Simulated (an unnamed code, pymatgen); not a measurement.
# Y2TiFe3: calculated diffraction lines

Space group R-3m (no. 166), a = 5.2722 Å, c = 12.1321 Å.

```
site  atom    x    y       z
  6c     Y  1/3  2/3  0.0424
  9d    Fe  1/3  1/6     1/6
  3a    Ti    0    0       0
```

A made-up structure: cell and coordinates come from a PBEsol relaxation of a made-up starting structure.

Give the powder pattern for neutrons of λ = 1.5402 Å, 2θ from 10° to 70° (lines of intensity 1 or more; isotropic B of 1.11 Å² (Y), 1.37 Å² (Fe) and 1.67 Å² (Ti)).

```
2θ (°)   d (Å)      I  hkl
20.764  4.2733    5.2  101
21.956  4.0440   27.1  003
24.374  3.6480   24.3  012
35.495  2.5264   56.8  104
40.150  2.2436  100.0  021
40.818  2.2084   30.4  113
42.128  2.1427   15.0  015
42.253  2.1366   30.9  202
44.774  2.0220    8.7  006
49.948  1.8240    2.9  024
53.582  1.7085    1.6  211
55.183  1.6627   11.6  205
55.285  1.6599    9.0  122
57.370  1.6044    9.2  116
61.784  1.4999   37.1  214
65.454  1.4244   12.0  303
66.405  1.4063   12.2  125
67.818  1.3804   33.8  027
69.680  1.3480   11.1  009
```

The strongest lines are 021 at 40.15°, 104 at 35.49° and 214 at 61.78°. These are simulated lines (pymatgen; kinematic powder neutron diffraction, constant wavelength, bound coherent scattering lengths of natural elements, Lorentz factor 1/(sin² θ cos θ), nuclear scattering alone). In this Laue class inequivalent planes fall at the same angle; a line is named by one strong member, which may differ between radiations.

Intensity goes as |F|² × multiplicity × Lorentz factor, with F = Σ b exp(−B s²) × Σ exp 2πi(hx + ky + lz) over the elements, s = sin θ/λ (b in fm):

| hkl | s (Å⁻¹) | Y: b·T × phase sum | Fe: b·T × phase sum | Ti: b·T × phase sum | abs F | m | L | I |
| --- | --- | --- | --- | --- | --- | --- | --- | --- |
| 021 | 0.223 | 7.33 × (-4.26) | 8.83 × (-9.00) | -3.16 × (3.00) | 120.2 | 6 | 9.0 | 100.0 |
| 104 | 0.198 | 7.42 × (-6.00) | 8.96 × (-3.00) | -3.22 × (3.00) | 81.0 | 6 | 11.3 | 56.8 |
| 116 | 0.312 | 6.96 × (-0.17) | 8.27 × (-3.00) | -2.92 × (3.00) | 34.8 | 12 | 4.9 | 9.2 |

For 021, |F| is 90 % of what all atoms in phase would give; for 116 it is 28 %.

What the underlying runs cost (Y2TiFe3), all on 4 threads of AMD EPYC 9R45 (Zen 5), shared host:

| program | run | level | atoms | k-mesh | cutoff | wall time |
| --- | --- | --- | --- | --- | --- | --- |
| pymatgen | neutron powder pattern | – | – | – | – | 0.92 s |
| unnamed code | cell relaxation | PBEsol, spin-polarised | 6 | 6×6×6 | 420 eV | 17 s |

[Logs are printed without paths, hosts, clocks, repeated set-up lines and the standing remarks that a program may print on its own settings, such as how far it seeks lower states.]

[A formula made up here can match a known compound.]
